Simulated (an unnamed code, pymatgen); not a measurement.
# Sc3BRu, a series: strain component yy

```cif
data_sample
_cell_length_a 4.53146
_cell_length_b 4.53146
_cell_length_c 4.53146
_cell_angle_alpha 90.0000
_cell_angle_beta 90.0000
_cell_angle_gamma 90.0000
_space_group_name_H-M_alt 'Pm-3m'
_space_group_IT_number 221
loop_
_space_group_symop_operation_xyz
  'x,y,z'
  '-x,-y,-z'
  '-y,x,z'
  'y,-x,-z'
  '-x,-y,z'
  'x,y,-z'
  'y,-x,z'
  '-y,x,-z'
  'x,-y,-z'
  '-x,y,z'
  '-y,-x,-z'
  'y,x,z'
  '-x,y,-z'
  'x,-y,z'
  'y,x,-z'
  '-y,-x,z'
  'z,x,y'
  '-z,-x,-y'
  'z,-y,x'
  '-z,y,-x'
  'z,-x,-y'
  '-z,x,y'
  'z,y,-x'
  '-z,-y,x'
  '-z,x,-y'
  'z,-x,y'
  '-z,-y,-x'
  'z,y,x'
  '-z,-x,y'
  'z,x,-y'
  '-z,y,x'
  'z,-y,-x'
  'y,z,x'
  '-y,-z,-x'
  'x,z,-y'
  '-x,-z,y'
  '-y,z,-x'
  'y,-z,x'
  '-x,z,y'
  'x,-z,-y'
  '-y,-z,x'
  'y,z,-x'
  '-x,-z,-y'
  'x,z,y'
  'y,-z,-x'
  '-y,z,x'
  'x,-z,y'
  '-x,z,-y'
loop_
_atom_site_label
_atom_site_type_symbol
_atom_site_fract_x
_atom_site_fract_y
_atom_site_fract_z
_atom_site_occupancy
  Ru1 Ru 0.000000 0.000000 0.000000 1
  Sc1 Sc 0.500000 0.500000 0.000000 1
  B1 B 0.500000 0.500000 0.500000 1
```

The structure is made up (other elements in a known structure type) and was relaxed with DFT (PBE) in that symmetry; it need not be stable.

The pattern is calculated, not measured: kinematic powder X-ray diffraction, neutral independent atoms without anomalous dispersion, Lorentz-polarisation factor of an unpolarised beam without monochromator (pymatgen; isotropic B of 0.33 Å² (Ru), 0.45 Å² (Sc) and 0.61 Å² (B)).

Radiation: X-rays of λ = 0.8266 Å; lines of intensity 0.5 or more. The frame has x along a, y in the ab plane and z along c*. The series: strain component yy, fractional coordinates held.

Lines within 0.002° are merged and each list is scaled to its strongest, cut at its first lines and, in the strained lists, at 1. Unstrained pattern:

| 2θ (°) | d (Å) | I | hkl |
| --- | --- | --- | --- |
| 10.466 | 4.5315 | 12.7 | 100 |
| 14.822 | 3.2042 | 21.8 | 110 |
| 18.179 | 2.6162 | 100.0 | 111 |
| 21.021 | 2.2657 | 56.5 | 200 |
| 23.535 | 2.0265 | 7.8 | 210 |
| 25.819 | 1.8500 | 9.6 | 211 |
| 29.900 | 1.6021 | 37.4 | 220 |
| 31.760 | 1.5105 | 4.3 | 221, 300 |
| 33.527 | 1.4330 | 4.4 | 310 |
| 35.215 | 1.3663 | 38.0 | 311 |
| 36.836 | 1.3081 | 12.1 | 222 |
| 38.398 | 1.2568 | 1.9 | 320 |
| 39.908 | 1.2111 | 4.9 | 321 |
| 42.794 | 1.1329 | 5.1 | 400 |
| 44.179 | 1.0990 | 2.3 | 322, 410 |
| 45.531 | 1.0681 | 2.4 | 411, 330 |
| 46.852 | 1.0396 | 12.7 | 331 |
| 48.145 | 1.0133 | 12.8 | 420 |
| 49.412 | 0.9888 | 1.6 | 421 |
| 50.656 | 0.9661 | 1.1 | 332 |
| 53.080 | 0.9250 | 8.7 | 422 |
| 54.263 | 0.9063 | 0.7 | 430, 500 |

Strain +0.01: cell a = 4.5315 Å, b = 4.5768 Å, c = 4.5315 Å, α = 90.00°, β = 90.00°, γ = 90.00°; space group P4/mmm.

```csv
2θ (°),I,hkl
10.362,4.3,010
10.466,8.4,100
14.748,14.6,110
14.822,7.2,101
18.118,100.0,111
20.810,19.2,020
21.021,37.3,200
23.347,2.6,120
23.488,2.6,210
23.535,2.6,201
25.646,3.2,121
25.776,6.4,211
29.748,25.1,220
29.900,12.4,202
31.617,2.3,221
31.724,1.1,212
33.220,1.5,130
33.493,1.4,310
33.527,1.4,301
34.921,12.9,131
35.183,25.2,311
36.711,12.1,222
39.644,1.7,231
39.791,1.6,321
39.879,1.6,312
42.350,1.8,040
```

Strain +0.03: cell a = 4.5315 Å, b = 4.6674 Å, c = 4.5315 Å, α = 90.00°, β = 90.00°, γ = 90.00°; space group P4/mmm.

| 2θ (°) | I | hkl |
| --- | --- | --- |
| 10.160 | 4.4 | 010 |
| 10.466 | 8.3 | 100 |
| 14.607 | 14.7 | 110 |
| 14.822 | 7.1 | 101 |
| 18.003 | 100.0 | 111 |
| 20.402 | 20.0 | 020 |
| 21.021 | 36.7 | 200 |
| 22.981 | 2.7 | 120 |
| 23.398 | 2.6 | 210 |
| 23.535 | 2.5 | 201 |
| 25.312 | 3.3 | 121 |
| 25.693 | 6.3 | 211 |
| 29.457 | 25.5 | 220 |
| 29.900 | 12.2 | 202 |
| 31.341 | 2.3 | 221 |
| 31.656 | 1.1 | 212 |
| 32.625 | 1.6 | 130 |
| 33.428 | 1.4 | 310 |
| 33.527 | 1.4 | 301 |
| 34.352 | 13.5 | 131 |
| 35.120 | 24.9 | 311 |
| 36.470 | 12.2 | 222 |
| 39.134 | 1.7 | 231 |
| 39.565 | 1.6 | 321 |
| 39.823 | 1.6 | 312 |
| 41.489 | 1.9 | 040 |

At strain +0.03, 111 at 18.179° moves to 18.003°; 200 at 21.021° splits into 20.402° (020) and 21.021° (200); 311 at 35.215° splits into 34.352° (131) and 35.120° (311); 220 at 29.900° splits into 29.457° (220) and 29.900° (202). The symmetry falls from Pm-3m to P4/mmm. A line shifts by Δ(2θ) = −2 tan θ Δd/d, more at high angle for equal Δd/d.

Measured cost of this study's runs, whether or not they are used above (Sc3BRu), all on 4 threads of Arm Neoverse V2, shared host:

| program | run | level | atoms | k-mesh | cutoff | runs | wall time |
| --- | --- | --- | --- | --- | --- | --- | --- |
| pymatgen | X-ray powder pattern | – | – | – | – | 2 | 1 s each |
| unnamed code | cell relaxation | PBE | 5 | 6×6×6 | 420 eV | 1 | 3.7 s |

[Logs are printed without paths, hosts, clocks, repeated set-up lines and the standing remarks that a program may print on its own settings, such as how far it seeks lower states.]

[A formula made up here can match a known compound.]
